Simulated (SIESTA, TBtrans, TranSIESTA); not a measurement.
## Green-function transport: 4 layers of MgO(001) between W(100) leads (partly relaxed at zero bias, lead layers held)

A study of how the conductance of 4 layers of MgO(001) between W(100) leads (partly relaxed at zero bias, lead layers held) changes with the level of theory. The current runs along the third cell vector; the first and last atoms are layers of the leads.

Main program and level: SIESTA 5.4.2, TranSIESTA 5.4.2 and TBtrans 5.4.2; PBE, numerical atomic orbitals (DZP), PseudoDojo norm-conserving files converted to PSML; periodic bulk run, in the first sound run; inputs show where later runs differ.

**1. Set-up**

The cell holds 20 atoms: 12 W, 4 O and 4 Mg. Its edges and angles: a = 3.180 Å, b = 3.180 Å, c = 28.040 Å, α = 90.0°, β = 90.0°, γ = 90.0°. Regions: left electrode layer, 4 atoms (4 W); scattering region, 12 atoms (4 W, 4 O and 4 Mg); right electrode layer, 4 atoms (4 W). The structure's axis is c.

**2. Relaxation with the leads held**

Contact distances set the coupling to the leads, so they are relaxed before any transport step; the lead layers are held so that they stay copies of the electrode cell.

The input, RELAX.fdf:

```
SystemLabel RELAX
NumberOfAtoms 20
NumberOfSpecies 3
%block ChemicalSpeciesLabel
  1 74 W
  2 8 O
  3 12 Mg
%endblock ChemicalSpeciesLabel
LatticeConstant 1.0 Ang
%block LatticeVectors
  3.180000 0.000000 0.000000
  0.000000 3.180000 0.000000
  0.000000 0.000000 28.040000
%endblock LatticeVectors
AtomicCoordinatesFormat Ang
%block AtomicCoordinatesAndAtomicSpecies
  0.000000 0.000000 0.795000 1
  1.590000 1.590000 2.385000 1
  0.000000 0.000000 3.975000 1
  1.590000 1.590000 5.565000 1
  0.000000 0.000000 7.155000 1
  1.590000 1.590000 8.745000 1
  1.590000 1.590000 10.945000 2
  0.000000 0.000000 10.945000 3
  0.000000 0.000000 12.995000 2
  1.590000 1.590000 12.995000 3
  1.590000 1.590000 15.045000 2
  0.000000 0.000000 15.045000 3
  0.000000 0.000000 17.095000 2
  1.590000 1.590000 17.095000 3
  0.000000 0.000000 19.295000 1
  1.590000 1.590000 20.885000 1
  0.000000 0.000000 22.475000 1
  1.590000 1.590000 24.065000 1
  0.000000 0.000000 25.655000 1
  1.590000 1.590000 27.245000 1
%endblock AtomicCoordinatesAndAtomicSpecies
XC.Functional GGA
XC.Authors PBE
PAO.BasisSize DZP
PAO.EnergyShift 0.01 Ry
PAO.SplitNorm 0.15
Mesh.Cutoff 250 Ry
ElectronicTemperature 800 K
Spin non-polarized
MaxSCFIterations 70
SCF.MustConverge true
SCF.DM.Tolerance 0.001
SCF.H.Tolerance 0.01 eV
SCF.Mixer.Method Pulay
SCF.Mixer.Weight 0.05
SCF.Mixer.History 10
WriteMullikenPop 1
%block kgrid.MonkhorstPack
  6 0 0 0.0
  0 6 0 0.0
  0 0 2 0.0
%endblock kgrid.MonkhorstPack
Diag.ParallelOverK true
MD.TypeOfRun Broyden
MD.Steps 16
MD.MaxForceTol 0.08 eV/Ang
MD.MaxDispl 0.15 Ang
Geometry.Must.Converge false
WriteForces true
WriteMDXmol true
%block Geometry.Constraints
  atom [1 -- 4]
  atom [17 -- 20]
%endblock Geometry.Constraints
```

Run with:

```
$ OMP_NUM_THREADS=1 mpirun -n 4 siesta RELAX.fdf > relax.out
```

What it wrote:

```text
[set-up: chosen lines alone; mixer, timer, moment and ruler lines and repeats of a warning are left out throughout]
                           *  WELCOME TO SIESTA  *
reinit: Reading from file RELAX.fdf
reinit: System Label: RELAX
Semicore shell(s) with  8 electrons included in the valence for W
Semicore shell(s) with  8 electrons included in the valence for Mg
%block PAO.Basis                 # Define Basis set
# WARNING: This information might be incomplete!
W                     5                    # Species label, number of l-shells
 n=5   0   1                         # n, l, Nzeta
   2.777
   1.000
 n=6   0   2                         # n, l, Nzeta
   6.681      4.937
   1.000      1.000
 n=5   1   1                         # n, l, Nzeta
   3.293
   1.000
 n=6   1   1                         # n, l, Nzeta
   6.681
   1.000
 n=5   2   2                         # n, l, Nzeta
   5.647      3.913
   1.000      1.000
O                     2                    # Species label, number of l-shells
 n=2   0   2                         # n, l, Nzeta
   3.532      2.299
[... further lines left out ...]
   scf:   66  2112282.667237   426273.071141   426273.062529******************************
   scf:   67   426324.576517   426295.642053   426295.633607 17.450144********************
   scf:   68   440180.165700   423798.708290   423798.681609698.081697********************
   scf:   69   428574.328726   425433.979849   425433.959616163.459183********************
   scf:   70   429382.647428   425806.515634   425806.515625335.831488********************
SCF_NOT_CONV: SCF did not converge in maximum number of steps (required).
[...]
Stopping Program from Node:    0
```

Run time: 12 min. Hardware: 4 MPI ranks of Arm Neoverse V1, shared host; peak memory 1 GiB.

No converged result was reached; the numbers in the log don't describe the system.

One of the self-consistent cycles on the way hit its cap; the geometry one move past that of the least force is carried on.

**3. Bulk run of the lead**

This step: PBE, numerical atomic orbitals (DZP), PseudoDojo norm-conserving files converted to PSML; periodic bulk run (SIESTA 5.4.2).

System of this step: principal layer of the lead. It takes space group Im-3m (No. 229, cubic). Conventional cell: a = 3.180 Å, b = 3.180 Å, c = 3.180 Å, α = 90.00°, β = 90.00°, γ = 90.00°. W has 8 W at 2.75 Å nearest.

The half-infinite leads enter through self-energies, which come from the Hamiltonian of one bulk principal layer. This run also gives the lead's Fermi level, to which the junction is matched.

The input, ELEC.fdf:

```
SystemLabel ELEC
NumberOfAtoms 4
NumberOfSpecies 3
%block ChemicalSpeciesLabel
  1 74 W
  2 8 O
  3 12 Mg
%endblock ChemicalSpeciesLabel
LatticeConstant 1.0 Ang
%block LatticeVectors
  3.180000 0.000000 0.000000
  0.000000 3.180000 0.000000
  0.000000 0.000000 6.360000
%endblock LatticeVectors
AtomicCoordinatesFormat Ang
%block AtomicCoordinatesAndAtomicSpecies
  0.000000 0.000000 0.795000 1
  1.590000 1.590000 2.385000 1
  0.000000 0.000000 3.975000 1
  1.590000 1.590000 5.565000 1
%endblock AtomicCoordinatesAndAtomicSpecies
XC.Functional GGA
XC.Authors PBE
PAO.BasisSize DZP
PAO.EnergyShift 0.01 Ry
PAO.SplitNorm 0.15
Mesh.Cutoff 300 Ry
ElectronicTemperature 300 K
Spin non-polarized
MaxSCFIterations 200
SCF.MustConverge true
SCF.DM.Tolerance 0.0001
SCF.H.Tolerance 0.001 eV
SCF.Mixer.Method Pulay
SCF.Mixer.Weight 0.05
SCF.Mixer.History 10
WriteMullikenPop 1
%block kgrid.MonkhorstPack
  8 0 0 0.0
  0 8 0 0.0
  0 0 16 0.0
%endblock kgrid.MonkhorstPack
Diag.ParallelOverK true
TS.HS.Save true
TS.DE.Save true
```

Run with:

```
$ OMP_NUM_THREADS=1 mpirun -n 4 siesta ELEC.fdf > dzp.lead.out
```

What it wrote:

```text
[set-up: chosen lines alone; mixer, timer, moment and ruler lines and repeats of a warning are left out throughout]
                           *  WELCOME TO SIESTA  *
reinit: Reading from file ELEC.fdf
reinit: System Label: ELEC
Semicore shell(s) with  8 electrons included in the valence for W
Semicore shell(s) with  8 electrons included in the valence for Mg
%block PAO.Basis                 # Define Basis set
# WARNING: This information might be incomplete!
W                     5                    # Species label, number of l-shells
 n=5   0   1                         # n, l, Nzeta
   2.777
   1.000
 n=6   0   2                         # n, l, Nzeta
   6.681      4.937
   1.000      1.000
 n=5   1   1                         # n, l, Nzeta
   3.293
   1.000
 n=6   1   1                         # n, l, Nzeta
   6.681
   1.000
 n=5   2   2                         # n, l, Nzeta
   5.647      3.913
   1.000      1.000
O                     2                    # Species label, number of l-shells
 n=2   0   2                         # n, l, Nzeta
   3.532      2.299
   1.000      1.000
 n=2   1   2 P   1                   # n, l, Nzeta, Polarization, NzetaPol
   4.300      2.782
   1.000      1.000
Mg                    4                    # Species label, number of l-shells
 n=2   0   1                         # n, l, Nzeta
   2.332
   1.000
 n=3   0   2                         # n, l, Nzeta
   7.124      5.248
   1.000      1.000
 n=2   1   1                         # n, l, Nzeta
   2.593
   1.000
 n=3   1   1                         # n, l, Nzeta
   7.124
   1.000
%endblock PAO.Basis
siesta: System type = bulk
initatomlists: Number of atoms, orbitals, and projectors:      4    76   128
redata: Spin configuration                          = none
redata: Mesh Cutoff                                 =   300.0000 Ry
redata: Max. number of SCF Iter                     =      200
Total number of electrons:    56.000000
siesta: k-grid: Number of k-points = 552
Attempting to read DM from file... Failed...
InitMesh: MESH = 36 x 36 x 72 = 93312
InitMesh: Mesh cutoff (required, used) =   300.000   354.203 Ry
[...]
iscf     Eharris(eV)        E_KS(eV)     FreeEng(eV)     dDmax    Ef(eV) dHmax(eV)
   scf:    1    -8237.980318    -8250.429054    -8250.434503  1.042018 -1.916821  5.310573
   scf:    2    -8251.131238    -8250.782731    -8250.788325  0.024526 -1.990809  4.900711
   scf:    3    -8254.076432    -8252.821178    -8252.827722  0.252686 -2.903565  0.051881
   scf:    4    -8252.821133    -8252.821765    -8252.828299  0.008638 -2.871505  0.130220
   scf:    5    -8252.823413    -8252.822672    -8252.829188  0.009992 -2.898932  0.016207
   scf:    6    -8252.822678    -8252.822675    -8252.829191  0.000231 -2.899549  0.014236
   scf:    7    -8252.822702    -8252.822692    -8252.829206  0.000664 -2.903744  0.000433
mix: Pulay -- inversion failed, > SVD [rank/size] 3 / 6
   scf:    8    -8252.822692    -8252.822692    -8252.829206  0.000024 -2.903667  0.000176
SCF Convergence by DM+H criterion
max |DM_out - DM_in|         :     0.0000240705
max |H_out - H_in|      (eV) :     0.0001758609
SCF cycle converged after 8 iterations
[...]
siesta: E_KS(eV) =            -8252.8227
[...]
Max    0.000000    constrained
[...]
siesta: Final energy (eV):
siesta:  Band Struct. =   -1764.155990
siesta:       Kinetic =    2203.807089
siesta:       Hartree =     878.227386
siesta:         Edftu =       0.000000
siesta:       Eso     =       0.000000
siesta:    Ext. field =       0.000000
siesta:         Exch. =   -1679.857785
siesta:         Corr. =    -122.058382
siesta:     Bulk bias =       0.000000
siesta:   Exch.-corr. =   -1801.916167
siesta:  Ion-electron =   -4484.755586
siesta:       Ion-ion =   -5048.185414
siesta:       Ekinion =       0.000000
siesta: D3 dispersion =       0.000000
siesta:         Total =   -8252.822692
siesta:         Fermi =      -2.903667
[...]
WARNING: BASIS_ENTHALPY and BASIS_HARRIS_ENTHALPY files are deprecated. They will be removed in future releases.
[...]
Mulliken Atomic Populations:
Atom #   charge [q] valence [e]  Species
     1    -0.000000   14.000000  W
     2    -0.000000   14.000000  W
     3     0.000000   14.000000  W
     4     0.000000   14.000000  W
--------------------
 Total     0.000000
[...]
Job completed
Job completed
```

It took 14 s on 4 MPI ranks; peak memory 0.75 GiB.

Numbers from this step:

* free energy: -8252.8292 eV
* Fermi energy: -2.904 eV
* orbitals: 76
* largest coupling past the next principal layer: 0 eV

SIESTA lists orbital radii in bohr. The longest on the lead's atoms, 6.68 bohr, is 3.54 Å, so two such orbitals overlap up to 7.07 Å; the nearest atoms of layers two apart are 8.26 Å apart. The projectors of the pseudopotentials let the Hamiltonian reach a little farther than the overlap.

The open system couples each principal layer to its neighbours alone. The stored Hamiltonian has no element past the next layer.

**4. The junction at zero bias**

This step: PBE, numerical atomic orbitals (DZP), PseudoDojo norm-conserving files converted to PSML; open system by non-equilibrium Green functions (TranSIESTA 5.4.2).

System of this step: 4 layers of MgO(001) between W(100) leads as built, then partly relaxed. The cell holds 20 atoms: 12 W, 4 O and 4 Mg. Cell: a = 3.180 Å, b = 3.180 Å, c = 28.040 Å, α = 90.0°, β = 90.0°, γ = 90.0°. Regions: left electrode layer, 4 atoms (4 W); scattering region, 12 atoms (4 W, 4 O and 4 Mg); right electrode layer, 4 atoms (4 W). The structure's axis is c.

Now the junction itself. A periodic cycle gives a start, then the density is found from Green functions with open boundaries, summed on a complex contour that starts below the deepest valence shell.

The input, DEV.fdf:

```
SystemLabel DEV
NumberOfAtoms 20
NumberOfSpecies 3
%block ChemicalSpeciesLabel
  1 74 W
  2 8 O
  3 12 Mg
%endblock ChemicalSpeciesLabel
LatticeConstant 1.0 Ang
%block LatticeVectors
  3.180000 0.000000 0.000000
  0.000000 3.180000 0.000000
  0.000000 0.000000 28.040000
%endblock LatticeVectors
AtomicCoordinatesFormat Ang
%block AtomicCoordinatesAndAtomicSpecies
  0.000000 0.000000 0.795000 1
  1.590000 1.590000 2.385000 1
  0.000000 0.000000 3.975000 1
  1.590000 1.590000 5.565000 1
  0.000000 0.000000 7.219739 1
  1.590000 1.590000 8.706772 1
  1.590000 1.590000 10.944845 2
  0.000000 0.000000 10.878028 3
  0.000000 0.000000 12.980797 2
  1.590000 1.590000 12.993755 3
  1.590000 1.590000 15.059138 2
  0.000000 0.000000 15.046403 3
  0.000000 0.000000 17.095143 2
  1.590000 1.590000 17.161970 3
  0.000000 0.000000 19.333109 1
  1.590000 1.590000 20.820336 1
  0.000000 0.000000 22.475000 1
  1.590000 1.590000 24.065000 1
  0.000000 0.000000 25.655000 1
  1.590000 1.590000 27.245000 1
%endblock AtomicCoordinatesAndAtomicSpecies
XC.Functional GGA
XC.Authors PBE
PAO.BasisSize DZP
PAO.EnergyShift 0.01 Ry
PAO.SplitNorm 0.15
Mesh.Cutoff 300 Ry
ElectronicTemperature 300 K
Spin non-polarized
MaxSCFIterations 200
SCF.MustConverge true
SCF.DM.Tolerance 0.002
SCF.H.Tolerance 0.03 eV
TS.SCF.DM.Tolerance 0.0001
TS.SCF.H.Tolerance 2.205e-04 Ry
SCF.Mixer.Method Pulay
SCF.Mixer.Weight 0.05
SCF.Mixer.History 10
WriteMullikenPop 1
%block kgrid.MonkhorstPack
  8 0 0 0.0
  0 8 0 0.0
  0 0 2 0.0
%endblock kgrid.MonkhorstPack
%block TS.Elecs
  Left
  Right
%endblock TS.Elecs
%block TS.Elec.Left
  HS ELEC.TSHS
  DM-init bulk
  chemical-potential Left
  semi-inf-direction -A3
  electrode-position 1
  bulk true
  Eta 0.0001 eV
  Out-of-core true
  tbt.Out-of-core false
%endblock TS.Elec.Left
%block TS.Elec.Right
  HS ELEC.TSHS
  DM-init bulk
  chemical-potential Right
  semi-inf-direction +A3
  electrode-position end -1
  bulk true
  Eta 0.0001 eV
  Out-of-core true
  tbt.Out-of-core false
%endblock TS.Elec.Right
%block TS.ChemPots
  Left
  Right
%endblock TS.ChemPots
%block TS.ChemPot.Left
  mu V/2
  contour.eq
    begin
      C-Left
      T-Left
    end
%endblock TS.ChemPot.Left
%block TS.Contour.C-Left
  part circle
  from -100.0 eV + V/2 to -10 kT + V/2
  points 40
  method g-legendre
%endblock TS.Contour.C-Left
%block TS.Contour.T-Left
  part tail
  from prev to inf
  points 10
  method g-fermi
%endblock TS.Contour.T-Left
%block TS.ChemPot.Right
  mu -V/2
  contour.eq
    begin
      C-Right
      T-Right
    end
%endblock TS.ChemPot.Right
%block TS.Contour.C-Right
  part circle
  from -100.0 eV - V/2 to -10 kT - V/2
  points 40
  method g-legendre
%endblock TS.Contour.C-Right
%block TS.Contour.T-Right
  part tail
  from prev to inf
  points 10
  method g-fermi
%endblock TS.Contour.T-Right
TS.Elecs.Neglect.Principal true
TS.Contours.Eq.Pole 2.5 eV
%block TS.Contours.nEq
  neq
%endblock TS.Contours.nEq
%block TS.Contour.nEq.neq
  part line
  from -|V|/2 - 5 kT to |V|/2 + 5 kT
  delta 0.02 eV
  method mid-rule
%endblock TS.Contour.nEq.neq
Diag.ParallelOverK true
SaveElectrostaticPotential true
DM.UseSaveDM true
SolutionMethod transiesta
TS.Voltage 0 eV
TS.SCF.dQ.Converge false
TS.Contours.nEq.Eta 0.005 eV
```

Run with:

```
$ OMP_NUM_THREADS=1 mpirun -n 4 siesta DEV.fdf > dzp.scf0.out
```

What it wrote:

```text
[set-up: chosen lines alone; mixer, timer, moment and ruler lines and repeats of a warning are left out throughout]
                           *  WELCOME TO SIESTA  *
reinit: Reading from file DEV.fdf
reinit: System Label: DEV
Semicore shell(s) with  8 electrons included in the valence for W
Semicore shell(s) with  8 electrons included in the valence for Mg
# WARNING: This information might be incomplete!
siesta: System type = bulk
initatomlists: Number of atoms, orbitals, and projectors:     20   316   468
redata: Spin configuration                          = none
redata: Mesh Cutoff                                 =   300.0000 Ry
redata: Max. number of SCF Iter                     =      200
Total number of electrons:   232.000000
siesta: k-grid: Number of k-points = 77
Electrode: Left has very few k-points in the semi-infinite direction, at least 20 is recommended.
ts: Voltage                                         =    0.0000 Volts
ts: Electronic temperature                          =  300.000000 K
ts: Solution method                                 =    BTD
ts:           >> Electrodes <<
ts: >> Left
ts:   Semi-infinite direction for electrode         = negative wrt. E3
ts:   Chemical shift                                =    0.000000 eV
ts:   Electronic temperature                        =  300.000000 K
ts:   Bulk H, S in electrode region                 =    T
ts: >> Right
ts:   Semi-infinite direction for electrode         = positive wrt. E3
ts:   Chemical shift                                =    0.000000 eV
ts:   Electronic temperature                        =  300.000000 K
ts:   Bulk H, S in electrode region                 =    T
ts:            >> Residual contour <<
ts:    Number of poles                              =   16
ts:          >> Equilibrium contour <<
 Left principal cell is perfect!
 Right principal cell is perfect!
Attempting to read DM, EDM from TSDE file... Failed...
Attempting to read DM from file... Failed...
transiesta: Initialization run using siesta
InitMesh: MESH = 36 x 36 x 300 = 388800
InitMesh: Mesh cutoff (required, used) =   300.000   316.365 Ry
[...]
iscf     Eharris(eV)        E_KS(eV)     FreeEng(eV)     dDmax    Ef(eV) dHmax(eV)
   scf:    1   -32911.789503   -32996.946042   -32996.968603  1.151029 -2.328859 61.685484
   scf:    2   -32372.246084   -32830.832933   -32830.860714  0.549759 -1.095429168.464266
   scf:    3   -32997.724971   -33016.062841   -33016.079249  0.444329 -2.273900 18.945523
   scf:    4   -33022.614505   -33019.543914   -33019.558109  0.050277 -2.326572 14.897791
   scf:    5   -33026.040119   -33023.441430   -33023.452653  0.066880 -2.349944  7.138743
[... further lines left out ...]
ts-scf:  198   -39911.764538   -39961.947361   -39961.947361  2.082030 -3.077365 69.639852
ts-q:   125.735    53.910     1.255    53.910     1.672  0.657E+01
ts-scf:  199   -39807.928116   -39920.334015   -39920.334015  3.007576 -3.077365124.304192
ts-q:   124.784    53.910     1.398    53.910     1.358  0.545E+01
ts-scf:  200   -40082.281738   -40004.896828   -40004.896828  2.037000 -3.077365 90.217620
SCF_NOT_CONV: SCF did not converge in maximum number of steps (required).
[...]
Stopping Program from Node:    0
```

Wall time 24 min (4 MPI ranks); peak memory 1.1 GiB.

The run stopped without converging, so none of its numbers is a property of the system.

The cycle did not converge within its cap.

**5. The junction at zero bias, case periodic cell**

This step: PBE, numerical atomic orbitals (DZP), PseudoDojo norm-conserving files converted to PSML; periodic run of the junction (SIESTA 5.4.2).

Changed here: periodic cell. A periodic run needs no contour and no self-energies in its cycle; at zero bias it agrees with the open one where the leads screen well.

Changes to DEV.fdf since step 4:

```diff
@@ -47,6 +47,4 @@
 SCF.MustConverge true
-SCF.DM.Tolerance 0.002
-SCF.H.Tolerance 0.03 eV
-TS.SCF.DM.Tolerance 0.0001
-TS.SCF.H.Tolerance 2.205e-04 Ry
+SCF.DM.Tolerance 0.0001
+SCF.H.Tolerance 0.001 eV
 SCF.Mixer.Method Pulay
@@ -144,5 +142,3 @@
 DM.UseSaveDM true
-SolutionMethod transiesta
-TS.Voltage 0 eV
-TS.SCF.dQ.Converge false
-TS.Contours.nEq.Eta 0.005 eV
+SolutionMethod diagon
+TS.HS.Save true
```

Run with:

```
$ OMP_NUM_THREADS=1 mpirun -n 4 siesta DEV.fdf > periodic.scf0.out
```

What it wrote:

```text
[...]
initatomlists: Number of atoms, orbitals, and projectors:     20   316   468
siesta: k-grid: Number of k-points = 77
Attempting to read DM from file... Failed...
InitMesh: MESH = 36 x 36 x 300 = 388800
[...]
iscf     Eharris(eV)        E_KS(eV)     FreeEng(eV)     dDmax    Ef(eV) dHmax(eV)
[...]
scf:   23   -33027.298749   -33027.298746   -33027.318662  0.000081 -3.043240  0.004505
   scf:   24   -33027.298755   -33027.298751   -33027.318663  0.000108 -3.043309  0.003137
   scf:   25   -33027.298759   -33027.298755   -33027.318663  0.000077 -3.043299  0.001639
   scf:   26   -33027.298765   -33027.298760   -33027.318664  0.000067 -3.043220  0.000792
[...]
SCF Convergence by DM+H criterion
max |DM_out - DM_in|         :     0.0000669400
max |H_out - H_in|      (eV) :     0.0007923262
SCF cycle converged after 26 iterations
siesta:         Total =  -33027.298760
siesta:         Fermi =      -3.043220
Job completed
```

It took 100 s on 4 MPI ranks; peak memory 1.1 GiB.

Counted from each run's Fermi level, the end layer's on-site energies lie 0.087 eV from those of the bulk electrode, a step that scatters a little. The largest force on an atom between the electrode layers is 0.55 eV/Å.

(Continued in part 2 of 3.)

[Logs are printed without paths, hosts, clocks, repeated set-up lines and the standing remarks that a program may print on its own settings, such as how far it seeks lower states.]

[Hosts, paths, dates, database ids (printed as entryN), source tags and the programs' standing remarks are cut or masked in the printed files.]

[The hand estimate by Mott's formula is printed only where it lies within 25 % of the full integral.]
